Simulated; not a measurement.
## How well the gap of GaS/GaS (GaSe type multilayer) can be computed

The study climbs from cheap functionals to G0W0 on GaS/GaS (GaSe type multilayer) and then asks what each convergence step is worth.

Program: an electronic-structure code. Level of theory: density functionals, hybrids, G0W0, plane waves, PAW. Results are calculated unless marked as measured.

This is a report of a sequence of runs, with most program output left out.

## Step 1: Set-up

The cell holds 8 atoms: 4 Ga and 4 S. Cell: a = 3.593 Å, b = 3.593 Å, c = 47.900 Å, α = 90.0°, β = 90.0°, γ = 120.0°. Regions: layer 1 (GaS), 4 atoms (2 Ga and 2 S); layer 2 (GaS), 4 atoms (2 Ga and 2 S). Vacuum lies along c.

The structure was relaxed with PBE-D3(BJ). The runs that relaxed it are not among those shown. The Coulomb interaction is cut off across the vacuum.

## Step 2: PBE bands

Levels along a band path, at the cheap level, show where the edges lie and whether the meshes to come will hold them.

This step: DFT, PBE, plane waves, PAW; PAW set soft_1.

The input, input.yaml:

```yaml
crystal:
  lattice:
    - [3.592628867, 0.0, 0.0]
    - [-1.7963144335, 3.1113078652, 0.0]
    - [0.0, 0.0, 47.9]
  atoms:
    - { symbol: Ga, position: [0.3333333333, 0.6666666667, 0.444875124] }
    - { symbol: Ga, position: [0.3333333333, 0.6666666667, 0.393736938] }
    - { symbol: S, position: [0.6666666667, 0.3333333333, 0.467582251] }
    - { symbol: S, position: [0.6666666667, 0.3333333333, 0.3709468182] }
    - { symbol: Ga, position: [0.6666666667, 0.3333333333, 0.606263062] }
    - { symbol: Ga, position: [0.6666666667, 0.3333333333, 0.555124876] }
    - { symbol: S, position: [0.3333333333, 0.6666666667, 0.6290531818] }
    - { symbol: S, position: [0.3333333333, 0.6666666667, 0.532417749] }
  periodic: [true, true, false]
kpoints:
  mp_grid: { grid: [6, 6, 1] }
  band_path:
    path:
      - [0, 0, 0]
      - [0.5, 0, 0]
      - [0.3333333333333, 0.3333333333333, 0]
      - [0, 0, 0]
    npoints: 10
hamiltonian:
  xc: pbe
  pseudopotentials: { kind: paw, paw: { folder: soft_1 } }
scf:
  occupations: { method: fermi_dirac, width: 0.02 }
  n_extra_bands: 6
output:
  eigenvalues: true
  write_density: true
  write_potential: true
  elf: true
  volumetric_format: npy
```

On the command line:

```sh
$ dft run input.yaml --threads 3 --pin off --max-ram 92160MiB --backend cuda --events-out ev --progress --plain --runs-dir out --devices 1 --max-vram 13GiB
```

Elapsed: 6.8 s, on 1 × NVIDIA H100 80GB HBM3 (shared by 6 runs) with 3 threads of AMD EPYC 7R13 (Zen 3), shared host; peak memory 1 GiB.

Numbers from this step:

```yaml
filled_bands: 38
gap: 2.079 eV
valence_top_at: k = (0.100, 0.000, 0.000)
conduction_bottom_at: M
least_direct_gap: 2.196 eV
cell_height: 47.9 Å
thickness_between_outer_atoms: 12.36 Å
ionisation_potential_top_face: 5.947 eV
electron_affinity_top_face: 3.868 eV
```

The gap is indirect, with the least direct gap 0.12 eV higher.

The electronic bands at the labelled points (eV, zero at the top of the highest nominally filled band):

```csv
point,band 35,band 36,band 37,band 38,band 39,band 40,band 41,band 42
Γ,-1.03,-1.03,-0.73,-0.03,2.17,2.54,3.27,3.38
halfway,-1.74,-1.68,-0.51,-0.30,2.80,3.00,3.22,3.26
M,-2.19,-2.05,-1.66,-1.40,2.08,2.24,2.37,2.62
halfway,-2.10,-1.93,-1.61,-1.39,2.65,2.66,3.04,3.34
K,-1.97,-1.97,-1.59,-1.59,2.28,2.54,3.56,3.56
halfway,-2.27,-2.17,-0.52,-0.43,3.37,3.49,3.62,3.72
Γ,-1.03,-1.03,-0.73,-0.03,2.17,2.54,3.27,3.38
```

Valence density in the ca plane at fractional y = 0.333, with atoms of S and Ga within 0.2 Å of it. It is the smooth field of the valence electrons, not physical close to the nuclei.

Ten even steps from '0' (0.0 e/Å³) to '9' (1.1 e/Å³), each cell a mean:
```
00000000000000000013565311000013565310000122
00000000000000000137999520000024899831000014
00000000000000000159638620000025935951000018
00000000000000000149869620000025967951000016
00000000000000000025897420000013788520000113
00000000000000000001333211000112333200000122
00000000000000000000111211101112111000001233
00000000000000000000011221111122110000001233
00000000000000000001122211000112221100001223
```
Columns run along c (16.0 Å, from fractional 0.22 to 0.55 of the cell), rows up along a (3.6 Å). Atoms in or near the plane, at fractional coordinates: S at (0.47, 0.67), S at (0.37, 0.67).

ELF in the ca plane at fractional y = 0.333, with atoms of S and Ga within 0.2 Å of it. It is the smooth field of the valence electrons, not physical close to the nuclei.

Ten even steps from '0' (0.00) to '9' (0.93), each cell a mean:
```
00000000000000014688888642111236888873002444
00000000000000136899758852000258866997100122
00000000000000247998204762000257501898200111
00000000000000247999416862000258623898100112
00000000000000125799888752101247888985001232
00000000000000002467777532222234777751014565
00000000000000000011233222454322332100046777
00000000000000000000112223454322211000047777
00000000000000000134555322343223455420025777
```
Columns run along c (16.0 Å, from fractional 0.22 to 0.55 of the cell), rows up along a (3.6 Å). Atoms in or near the plane, at fractional coordinates: S at (0.47, 0.67), S at (0.37, 0.67).

## Step 3: PBE+SOC

Spin-orbit coupling can split or shift the edges; a non-collinear run measures by how much.

This step: DFT, PBE with spin-orbit coupling, plane waves, PAW; PAW set soft_1.

Changes to input.yaml since step 2:

```diff
@@ -19,18 +19,17 @@
     path:
-      - [0, 0, 0]
-      - [0.5, 0, 0]
-      - [0.3333333333333, 0.3333333333333, 0]
-      - [0, 0, 0]
-    npoints: 10
+      - [0.0, 0.0, 0.0]
+      - [0.5, 0.0, 0.0]
+      - [0.3333333333, 0.3333333333, 0.0]
+      - [0.1, 0.0, 0.0]
+    npoints: 1
 hamiltonian:
   xc: pbe
-  pseudopotentials: { kind: paw, paw: { folder: soft_1 } }
+  pseudopotentials: { kind: paw_fr, paw: { folder: soft_1 } }
 scf:
-  occupations: { method: fermi_dirac, width: 0.02 }
-  n_extra_bands: 6
+  occupations: { method: fixed }
+  n_extra_bands: 12
+magnetization:
+  noncollinear: true
+  spin_orbit: true
 output:
   eigenvalues: true
-  write_density: true
-  write_potential: true
-  elf: true
-  volumetric_format: npy
```

It took 14 s on 1 × NVIDIA H100 80GB HBM3 (shared by 6 runs) with 3 threads; peak memory 1.1 GiB; 21 s of CPU time.

Numbers from this step:

```yaml
gap: 2.078 eV
valence_top_at: k = (0.100, 0.000, 0.000)
conduction_bottom_at: M
least_direct_gap: 2.194 eV
ionisation_potential_top_face: 5.946 eV
electron_affinity_top_face: 3.867 eV
```

The gap is that of PBE.

## Step 4: HSE06

HSE06 mixes in a quarter of exact exchange at short range. Exchange couples all pairs of k points, which makes a full band path dear, so levels are read on the mesh and at chosen points.

This step: DFT, HSE06, plane waves, PAW; PAW set soft_1.

Changes to input.yaml since step 3:

```diff
@@ -25,10 +25,7 @@
 hamiltonian:
-  xc: pbe
-  pseudopotentials: { kind: paw_fr, paw: { folder: soft_1 } }
+  xc: hse06
+  pseudopotentials: { kind: paw, paw: { folder: soft_1 } }
 scf:
   occupations: { method: fixed }
-  n_extra_bands: 12
-magnetization:
-  noncollinear: true
-  spin_orbit: true
+  n_extra_bands: 6
 output:
```

The job ended after 45 s (1 × NVIDIA H100 80GB HBM3 (shared by 6 runs) with 3 threads; peak memory 2 GiB; 72 s of CPU time).

Numbers from this step:

```yaml
gap: 2.805 eV
valence_top_at: k = (0.100, 0.000, 0.000)
conduction_bottom_at: M
least_direct_gap: 3.188 eV
ionisation_potential_top_face: 6.528 eV
electron_affinity_top_face: 3.723 eV
```

The gap stands +0.73 eV against PBE.

## Step 5: G0W0, 6×6×1 mesh, 284 empty bands, screening to 38 eV, PAW set soft_1 files

G0W0 replaces the xc potential by the self-energy, built once from these orbitals. Only a window of levels is corrected, while the sums run over the empty bands that the input names. This step takes PAW set soft_1 files.

This step: G0W0 on PBE, plane waves, PAW; PAW set soft_1.

Changes to input.yaml since step 4:

```diff
@@ -17,11 +17,4 @@
   mp_grid: { grid: [6, 6, 1] }
-  band_path:
-    path:
-      - [0.0, 0.0, 0.0]
-      - [0.5, 0.0, 0.0]
-      - [0.3333333333, 0.3333333333, 0.0]
-      - [0.1, 0.0, 0.0]
-    npoints: 1
 hamiltonian:
-  xc: hse06
+  xc: pbe
   pseudopotentials: { kind: paw, paw: { folder: soft_1 } }
@@ -29,4 +22,7 @@
   occupations: { method: fixed }
-  n_extra_bands: 6
-output:
-  eigenvalues: true
+gw:
+  n_empty_bands: 284
+  ecut_chi: 38
+  qp_bands: [v2, c2]
+  qp_kpoints: band_edges
+  screening: { model: contour_deformation }
```

Wall time 29 s (1 × NVIDIA H100 80GB HBM3 (shared by 6 runs) with 3 threads); peak memory 1.7 GiB.

Numbers from this step:

- bands summed: 322
- plane waves in the screening matrix: 271
- G0W0 gap on the mesh: 2.977 eV
- k of the valence top: 0, 0, 0
- k of the conduction bottom: 0, -0.5, 0
- starting gap on the mesh: 2.108 eV
- least direct G0W0 gap on the computed points: 3.496 eV

The gap on the mesh goes from 2.11 eV to 2.98 eV, a correction of +0.87 eV. Between the two edge states, bare exchange in place of the xc potential would open the gap by 5.78 eV, and correlation takes back 4.91 eV. The start differs from the 2.08 eV found before because this mesh misses an edge.

## Step 6: G0W0, 6×6×1 mesh, 712 empty bands, screening to 70 eV, PAW set soft_1 files

Bands and screening cutoff are moved together, since each hides the error of the other.

Changes to input.yaml since step 5:

```diff
@@ -22,5 +22,6 @@
   occupations: { method: fixed }
+  convergence: { dr2_threshold: 1.0e-10 }
 gw:
-  n_empty_bands: 284
-  ecut_chi: 38
+  n_empty_bands: 712
+  ecut_chi: 70.0
   qp_bands: [v2, c2]
```

Wall time 55 s (1 × NVIDIA H100 80GB HBM3 (shared by 6 runs) with 3 threads); peak memory 3 GiB.

Numbers from this step:

| Item | Value |
| --- | --- |
| bands summed | 750 |
| plane waves in the screening matrix | 755 |
| q-points in the mesh | 36 |
| G0W0 gap on the mesh | 3.098 eV |
| k of the valence top | 0, 0, 0 |
| k of the conduction bottom | 0, -0.5, 0 |
| starting gap on the mesh | 2.108 eV |
| Z at the valence top | 0.7636 |
| Z at the conduction bottom | 0.7895 |
| least direct G0W0 gap on the computed points | 3.525 eV |

Against the run with 6×6×1 mesh, 284 empty bands, screening to 38 eV, PAW set soft_1 files, the gap moves by +0.12 eV.

Limits: finite bands, cutoff and mesh; coarse mesh for a sheet; no spin-orbit coupling. v1 is the top filled band, c1 the lowest empty one. The levels before and after the correction (eV, zero at the valence-band top of each column):

```csv
,conduction bottom,valence top
Kohn-Sham,2.11,0.00
G0W0,3.10,0.00
```

```
                   level  occupation  energy (eV)
Kohn-Sham           Γ v2           2       -0.704
Kohn-Sham           Γ v1           2        0.000
Kohn-Sham           Γ c1           0        2.196
Kohn-Sham           Γ c2           0        2.566
Kohn-Sham  (0 -0.5 0) v2           2       -1.632
Kohn-Sham  (0 -0.5 0) v1           2       -1.370
Kohn-Sham  (0 -0.5 0) c1           0        2.108
Kohn-Sham  (0 -0.5 0) c2           0        2.266
     G0W0           Γ v2           2       -0.839
     G0W0           Γ v1           2        0.000
     G0W0           Γ c1           0        3.525
     G0W0           Γ c2           0        3.957
     G0W0  (0 -0.5 0) v2           2       -1.802
     G0W0  (0 -0.5 0) v1           2       -1.508
     G0W0  (0 -0.5 0) c1           0        3.098
     G0W0  (0 -0.5 0) c2           0        3.484
```

How the two edges are built up, in eV (the quasiparticle level is the starting level plus Σx plus Σc less Vxc):

| run | edge | start | Σx | Σc | Vxc | Z | QP |
| --- | --- | --- | --- | --- | --- | --- | --- |
| 322 bands | valence top | -5.98 | -16.83 | 1.77 | -14.76 | 0.77 | -6.27 |
| 322 bands | conduction bottom | -3.87 | -8.21 | -3.14 | -11.92 | 0.79 | -3.29 |
| 750 bands | valence top | -5.98 | -16.83 | 1.49 | -14.76 | 0.76 | -6.55 |
| 750 bands | conduction bottom | -3.87 | -8.21 | -3.30 | -11.92 | 0.79 | -3.45 |

## Step 7: The ladder

Times are wall times on 1 × NVIDIA H100 80GB HBM3 (shared by 6 runs) with 3 threads of AMD EPYC 7R13 (Zen 3), shared host, good to a factor of about two. G0W0 rows are gaps on the mesh, lowered by the amount that the mesh misses the start's edges, a rough step that assumes the same correction there.

```
                     level  gap (eV)  least direct gap (eV)   time
                       PBE      2.08                   2.20  6.8 s
                   PBE+SOC      2.08                   2.19   14 s
                     HSE06      2.81                   3.19   45 s
G0W0@PBE (284 empty bands)      2.95                      -   29 s
G0W0@PBE (712 empty bands)      3.07                      -   55 s
```

## Step 8: Adding up the best estimate

| term | eV | running total (eV) |
| --- | --- | --- |
| G0W0 on the mesh, top rung | 3.098 | 3.098 |
| to the limit, by a line in one over the bands through the two top rungs | +0.092 | 3.190 |
| band edges off the mesh | −0.029 | 3.161 |
| spin-orbit change, from PBE | −0.001 | 3.160 |

## Step 9: What came out

| Property | Result |
| --- | --- |
| PBE gap | 2.08 eV, indirect |
| HSE06 | 2.81 eV |
| G0W0, top rung on the mesh | 3.10 eV |
| best estimate, G0W0@PBE with spin-orbit change | 3.16 eV |
| GW settings of the top rung | 6×6×1 mesh, 712 empty bands, screening to 70 eV, PAW set soft_1 files |
| known limits | one-shot GW, static lattice; one k mesh, untested; coarse mesh for a sheet |

In words: The best estimate for G0W0@PBE is 3.16 eV, indirect by PBE+SOC, against 2.08 eV at the start (both with spin-orbit coupling). The limit rests on the two highest rungs, unchecked by another pair. Among the functionals HSE06 comes nearest: −0.36 eV from the estimate. All runs took 2.5 min, 56 % of it in G0W0. The mesh in the plane is coarse for a sheet; gap and any exciton binding can still move on denser ones.

[Paths, hosts, dates, memory and timing lines, banners, echoed tables and standing remarks are left out of the program output.]

[Logs are printed without paths, hosts, clocks, repeated set-up lines and the standing remarks that a program may print on its own settings, such as how far it seeks lower states.]

[Runs of the session that timed out or met a known fault of the program may be left out.]

[Cells called generated may have been cut or substituted from an entry of the Crystallography Open Database or the Materials Project.]

[Hosts, paths, dates, database ids (printed as entryN), source tags and the programs' standing remarks are cut or masked in the printed files.]
